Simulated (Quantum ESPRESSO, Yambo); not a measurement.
Two runs on Te2W (2H monolayer).

The cell holds 3 atoms: 1 W and 2 Te. Cell: a = 3.563 Å, b = 3.563 Å, c = 17.000 Å, α = 90.0°, β = 90.0°, γ = 120.0°. Vacuum lies along c.

```
W Te
1.0
     3.56318    0.00000    0.00000
    -1.78159    3.08581    0.00000
     0.00000    0.00000   17.00000
W Te
1 2
Direct
  0.33333 0.66667 0.50000
  0.66667 0.33333 0.60682
  0.66667 0.33333 0.39318
```

The structure was relaxed with PBE. The runs that relaxed it are not among those shown. Spin-orbit coupling is left out unless a run names it.

The first (Yambo, G0W0 on PBE, norm-conserving files, 6×6×1 mesh, 146 bands, screening to 108.8 eV, Godby-Needs plasmon pole) moved the gap on the mesh from 1.05 eV to 1.74 eV.

**Question.** What gap does the second give (Yambo, G0W0 on PBE, norm-conserving files, 6×6×1 mesh, 279 bands, screening to 136.1 eV, Godby-Needs plasmon pole)?

1.71 eV, that is −0.03 eV from the first. More bands and a higher cutoff deepen the correlation part, unequally for the two edges.

In the G0W0 run levels were corrected at 2 k points alone, so a gap called «on the mesh» is the least over those, and an edge elsewhere would be missed.

The many-body steps are scalar-relativistic: spin-orbit coupling is not in them.

Wall times in the study that this comes from, which may hold more runs than are used here (PBE, Te2W, 3 atoms, cutoff 88 Ry), all on 4 MPI ranks of Arm Neoverse V1, shared host:

| program | run | k-mesh | bands | wall time |
| --- | --- | --- | --- | --- |
| Quantum ESPRESSO's pw.x | SCF | 12×12×1 | – | 92 s |
| Quantum ESPRESSO's pw.x | states at fixed density | 6×6×1 | 279 | 3.4 min |

Each time is that of one step. Some steps read the files of earlier runs, which need not all be listed here.

[Paths, hosts, dates, memory and timing lines, banners, echoed tables and standing remarks are left out of the program output.]

[Logs are printed without paths, hosts, clocks, repeated set-up lines and the standing remarks that a program may print on its own settings, such as how far it seeks lower states.]

[Runs of the session that timed out or met a known fault of the program may be left out.]

[Hosts, paths, dates, database ids (printed as entryN), source tags and the programs' standing remarks are cut or masked in the printed files.]

[This study's Quantum ESPRESSO runs used version 7.5.]
